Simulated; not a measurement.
Entries from a set of simulations; values are calculated unless marked as measured.

**Pb in Au(111), 2x2: scattering by a point defect**

The cell holds 44 atoms: 43 Au and 1 Pb. Its edges and angles: a = 5.768 Å, b = 5.768 Å, c = 25.954 Å, α = 86.8°, β = 93.2°, γ = 120.0°. It derives from Au. Regions: lead, 24 atoms (24 Au); scattering region, 20 atoms (19 Au and 1 Pb). The structure is stacked along c, and the current runs across the ab planes.

| Quantity | Value |
| --- | --- |
| method | plane-wave DFT, PBE, PAW files; ballistic transport by layer matching (Landauer), zero bias; PAW set soft_1 (and 1 further level or step) |
| program | unnamed code |
| settings of one run | cutoff 420 eV, 5×5×1 k-mesh, Fermi-Dirac occupations, smearing width 0.1 eV, face Au(111), defect Pb, site substitutional, lateral cell 2x2, PAW set soft 1 |
| cost | 1 run, 6.5 min in all on 4 threads of Intel Xeon Platinum 8488C (Sapphire Rapids), shared host (the runs of this entry) |
| notes | This run has no spin polarisation although its electron count is odd. Spin-orbit coupling is left out, which matters for Au and Pb. |
| share of channels that pass, rigid | 0.801 |
| area resistance, rigid | 0.291 fΩ m² |
| resistivity per at.% from the area resistance, times 3/4, rigid | 3.70 µΩ cm |

The plane of defects adds 0.29 fΩ m². Scaled to one atomic per cent that is 4.9 µΩ cm as it stands and 3.7 with the factor 3/4 for isotropic scattering on a spherical Fermi surface; with the reflection in place of the resistance taken as linear in the density it would be 3.0. These are rough estimates of the dilute value, not bounds. One Pb in each 2x2 cell reflects 20 % of the lead's channels.

[Hosts, paths, dates, database ids (printed as entryN), source tags and the programs' standing remarks are cut or masked in the printed files.]
